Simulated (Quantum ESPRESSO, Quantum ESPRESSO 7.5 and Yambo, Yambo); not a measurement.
# Quasiparticle gap of Te2W (2H monolayer) in Yambo

Aim: the G0W0 gap of Te2W (2H monolayer) on PBE with spin-orbit coupling, step by step.

Calculated with Quantum ESPRESSO 7.5 and Yambo 5.3.0; PBE and many-body steps on it, plane waves.

Most raw output is cut from this account.

## (1) Set-up

The cell holds 3 atoms: 1 W and 2 Te. Its edges and angles: a = 3.563 Å, b = 3.563 Å, c = 17.000 Å, α = 90.0°, β = 90.0°, γ = 120.0°. Vacuum lies along c.

The structure was relaxed with PBE. The runs that relaxed it are not among those shown.

## (2) Ground state

This step: Quantum ESPRESSO 7.5; DFT, PBE with spin-orbit coupling, plane waves, norm-conserving pseudopotentials.

The ground-state density comes first.

Contents of pw.in:

```
&control
  calculation = 'scf'
  prefix = 'x'
  outdir = 'o'
  pseudo_dir = 'pseudo'
/
&system
  ibrav = 0
  nat = 3
  ntyp = 2
  ecutwfc = 88.0
  nbnd = 72
  force_symmorphic = .true.
  noncolin = .true.
  lspinorb = .true.
/
&electrons
  conv_thr = 1e-10
  electron_maxstep = 80
  mixing_beta = 0.5
/
ATOMIC_SPECIES
  W 183.84 W.upf
  Te 127.6 Te.upf
CELL_PARAMETERS angstrom
  3.5631812421 -0.0000000000 0.0000000000
  -1.7815906210 3.0858054739 0.0000000000
  0.0000000000 0.0000000000 17.0000000000
ATOMIC_POSITIONS crystal
  W 0.3333333333 0.6666666667 0.5000000000
  Te 0.6666666667 0.3333333333 0.6068176499
  Te 0.6666666667 0.3333333333 0.3931823501
K_POINTS automatic
  12 12 1 0 0 0
```

Started as:

```bash
$ OMP_NUM_THREADS=1 mpirun -n 4 pw.x -nk 4 -in pw.in > pw.out
```

The job ended after 6.9 min (4 MPI ranks of Arm Neoverse V1, shared host; peak memory 2.5 GiB).

Numbers from this step:

```
total energy               : -17367.1087 eV
gap                        : 0.7365 eV
k of the valence top       : 0.3333, 0.3333, 0
k of the conduction bottom : 0.3333, 0.3333, 0
least direct gap           : 0.7365 eV
```

The gap is direct, at (0.333, 0.333, 0.000).

## (3) Bands along the symmetry lines

The cheap functional maps the bands first; the places of the edges decide which points the dearer methods must see.

Contents of pw.in:

```
&control
  calculation = 'bands'
  prefix = 'x'
  outdir = 'o'
  pseudo_dir = 'pseudo'
/
&system
  ibrav = 0
  nat = 3
  ntyp = 2
  ecutwfc = 88.0
  nbnd = 74
  force_symmorphic = .true.
  noncolin = .true.
  lspinorb = .true.
/
&electrons
  conv_thr = 1e-9
  electron_maxstep = 80
  diago_full_acc = .true.
  diago_thr_init = 5e-6
/
ATOMIC_SPECIES
  W 183.84 W.upf
  Te 127.6 Te.upf
CELL_PARAMETERS angstrom
  3.5631812421 -0.0000000000 0.0000000000
  -1.7815906210 3.0858054739 0.0000000000
  0.0000000000 0.0000000000 17.0000000000
ATOMIC_POSITIONS crystal
  W 0.3333333333 0.6666666667 0.5000000000
  Te 0.6666666667 0.3333333333 0.6068176499
  Te 0.6666666667 0.3333333333 0.3931823501
K_POINTS crystal
  25
  0.00000000 0.00000000 0.00000000 1
  0.06250000 0.00000000 0.00000000 1
  0.12500000 0.00000000 0.00000000 1
  0.18750000 0.00000000 0.00000000 1
  0.25000000 0.00000000 0.00000000 1
  0.31250000 0.00000000 0.00000000 1
  0.37500000 0.00000000 0.00000000 1
  0.43750000 0.00000000 0.00000000 1
  0.50000000 0.00000000 0.00000000 1
  0.47916667 0.04166667 0.00000000 1
  0.45833333 0.08333333 0.00000000 1
  0.43750000 0.12500000 0.00000000 1
  0.41666666 0.16666666 0.00000000 1
  0.39583333 0.20833333 0.00000000 1
  0.37500000 0.25000000 0.00000000 1
  0.35416666 0.29166666 0.00000000 1
  0.33333333 0.33333333 0.00000000 1
  0.29166666 0.29166666 0.00000000 1
  0.25000000 0.25000000 0.00000000 1
  0.20833333 0.20833333 0.00000000 1
  0.16666666 0.16666666 0.00000000 1
  0.12500000 0.12500000 0.00000000 1
  0.08333333 0.08333333 0.00000000 1
  0.04166667 0.04166667 0.00000000 1
  0.00000000 0.00000000 0.00000000 1
```

Wall time 2.1 min (4 MPI ranks); peak memory 1.4 GiB.

Numbers from this step:

* gap: 0.7365 eV
* k of the valence top: 0.3333, 0.3333, 0
* k of the conduction bottom: 0.3333, 0.3333, 0
* least direct gap: 0.7365 eV

The gap is 0.736 eV, as in the run before at this level.

The electronic bands at the labelled points (eV, zero at the top of the highest filled band):

```tsv
point	band 59	band 60	band 61	band 62	band 63	band 64	band 65	band 66
Γ	-0.95	-0.95	-0.62	-0.62	2.38	2.38	2.77	2.77
halfway	-1.37	-1.37	-1.06	-1.06	1.32	1.32	1.88	1.88
M	-1.27	-1.27	-0.75	-0.75	1.34	1.34	1.82	1.82
halfway	-2.06	-2.05	-0.76	-0.37	1.18	1.38	1.75	2.15
K	-2.24	-2.16	-0.49	0.00	0.74	0.79	1.82	1.83
halfway	-1.60	-1.20	-0.96	-0.71	1.03	1.13	1.66	1.66
Γ	-0.95	-0.95	-0.62	-0.62	2.38	2.38	2.77	2.77
```

## (4) Empty states on the mesh, 6×6×1 mesh, 184 bands

The sums over transitions need many empty states on a uniform mesh; this step solves for them.

Contents of pw.in:

```
&control
  calculation = 'nscf'
  prefix = 'x'
  outdir = 'o'
  pseudo_dir = 'pseudo'
/
&system
  ibrav = 0
  nat = 3
  ntyp = 2
  ecutwfc = 88.0
  nbnd = 184
  force_symmorphic = .true.
  noncolin = .true.
  lspinorb = .true.
/
&electrons
  conv_thr = 1e-9
  electron_maxstep = 80
  diago_full_acc = .true.
  diago_thr_init = 5e-6
/
ATOMIC_SPECIES
  W 183.84 W.upf
  Te 127.6 Te.upf
CELL_PARAMETERS angstrom
  3.5631812421 -0.0000000000 0.0000000000
  -1.7815906210 3.0858054739 0.0000000000
  0.0000000000 0.0000000000 17.0000000000
ATOMIC_POSITIONS crystal
  W 0.3333333333 0.6666666667 0.5000000000
  Te 0.6666666667 0.3333333333 0.6068176499
  Te 0.6666666667 0.3333333333 0.3931823501
K_POINTS automatic
  6 6 1 0 0 0
```

The job ended after 3.5 min (4 MPI ranks; peak memory 2.6 GiB).

This step gave:

| Property | Result |
| --- | --- |
| gap | 0.7365 eV |
| k of the valence top | 0.3333, 0.3333, 0 |
| k of the conduction bottom | 0.3333, 0.3333, 0 |
| least direct gap | 0.7365 eV |
| k points computed | 7 |
| lowest point of the top converged band, above the valence top | 23.92 eV |

On this mesh the gap is 0.736 eV.

## (5) Conversion and set-up

This step: Yambo 5.3.0; conversion and set-up on PBE with spin-orbit coupling, plane waves, norm-conserving pseudopotentials.

The states are converted to the many-body program's format and the q mesh is built.

Started as:

```bash
$ (cd o/x.save; p2y > p2y.log; mv SAVE ../..); yambo > setup.log
```

## (6) Screening and self-energy, 6×6×1 mesh, 184 bands, screening to 74.8 eV

G0W0 replaces the xc potential by the self-energy, built once from these orbitals. Only a window of levels is corrected, while the sums run over the empty bands that the input names.

This step: G0W0 on PBE with spin-orbit coupling, plane waves, norm-conserving pseudopotentials.

Contents of gw3.in:

```
HF_and_locXC
gw0
dyson
ppa
em1d
rim_cut
rim_w
RandQpts= 3000000
RandGvec= 100 RL
CUTGeo= "slab z"
RandGvecW= 9 RL
EXXRLvcs= 88 Ry
VXCRLvcs= 352 Ry
Chimod= "HARTREE"
% BndsRnXp
 1 | 184 |
%
NGsBlkXp= 5.5 Ry
% LongDrXp
 1 | 1 | 0 |
%
% GbndRnge
 1 | 184 |
%
DysSolver= "n"
ExtendOut
PPAPntXp= 27.21138 eV
% QPkrange
 7 | 7 | 59 | 66 |
 1 | 1 | 59 | 66 |
%
```

Started as:

```bash
$ OMP_NUM_THREADS=1 mpirun -n 4 yambo -F gw3.in -J gw3 -C gw3 > gw3.log
```

Numbers from this step:

| Property | Result |
| --- | --- |
| G0W0 gap on the points computed | 1.423 eV |
| starting gap on the mesh | 0.7365 eV |
| k of the valence top | 0.3333, 0.3333, 0 |
| k of the conduction bottom | 0.3333, 0.3333, 0 |
| least direct G0W0 gap on the computed points | 1.423 eV |
| Z at the valence top | 0.7231 |
| Z at the conduction bottom | 0.7156 |

The gap on the mesh goes from 0.74 eV to 1.42 eV, a correction of +0.69 eV.

Limits: finite bands, cutoff and mesh. v1 is the top filled band, c1 the lowest empty one. Levels before and after the correction, in eV, zero at the valence-band top of each column:

```tsv
	conduction bottom	valence top
Kohn-Sham	0.74	0.00
G0W0	1.42	0.00
```

```tsv
	level	energy (eV)
Kohn-Sham	(0.333 0.333 0) v4	-2.239
Kohn-Sham	(0.333 0.333 0) v3	-2.160
Kohn-Sham	(0.333 0.333 0) v2	-0.490
Kohn-Sham	(0.333 0.333 0) v1	0.000
Kohn-Sham	(0.333 0.333 0) c1	0.736
Kohn-Sham	(0.333 0.333 0) c2	0.789
Kohn-Sham	(0.333 0.333 0) c3	1.817
Kohn-Sham	(0.333 0.333 0) c4	1.833
G0W0	(0.333 0.333 0) v4	-2.596
G0W0	(0.333 0.333 0) v3	-2.525
G0W0	(0.333 0.333 0) v2	-0.452
G0W0	(0.333 0.333 0) v1	0.000
G0W0	(0.333 0.333 0) c1	1.423
G0W0	(0.333 0.333 0) c2	1.468
G0W0	(0.333 0.333 0) c3	2.390
G0W0	(0.333 0.333 0) c4	2.383
```

## (7) Where the time went

Times are wall times on the hardware named with each run, good to a factor of about two.

```tsv
step	time	memory (GiB)
ground state	6.9 min	2.5
bands along the symmetry lines	2.1 min	1.4
empty states on the mesh	3.5 min	2.6
```

## (8) Outcome

| Quantity | Value |
| --- | --- |
| PBE gap | 0.74 eV, direct |
| G0W0 gap on the mesh | 1.42 eV |
| GW settings | 6×6×1 mesh, 184 bands, screening to 74.8 eV, Godby-Needs plasmon pole |
| known limits | not at the basis limit |

G0W0 moves the gap on the mesh from 0.74 eV to 1.42 eV (+0.69 eV), with Z of 0.72 and 0.72 at the edges. Only 2 of the mesh's irreducible points were corrected, so a valley elsewhere could overtake. The dearest step here is «screening and self-energy». Bands and cutoff are finite, so the gap is not at the basis limit. The miss can reach some tenths of an eV and take either sign; the mesh is an error of its own. In the G0W0 run levels were corrected at 2 k points alone, so a gap called «on the mesh» is the least over those, and an edge elsewhere would be missed.

[Paths, hosts, dates, memory and timing lines, banners, echoed tables and standing remarks are left out of the program output.]

[Logs are printed without paths, hosts, clocks, repeated set-up lines and the standing remarks that a program may print on its own settings, such as how far it seeks lower states.]

[Runs of the session that timed out or met a known fault of the program may be left out.]

[Hosts, paths, dates, database ids (printed as entryN), source tags and the programs' standing remarks are cut or masked in the printed files.]
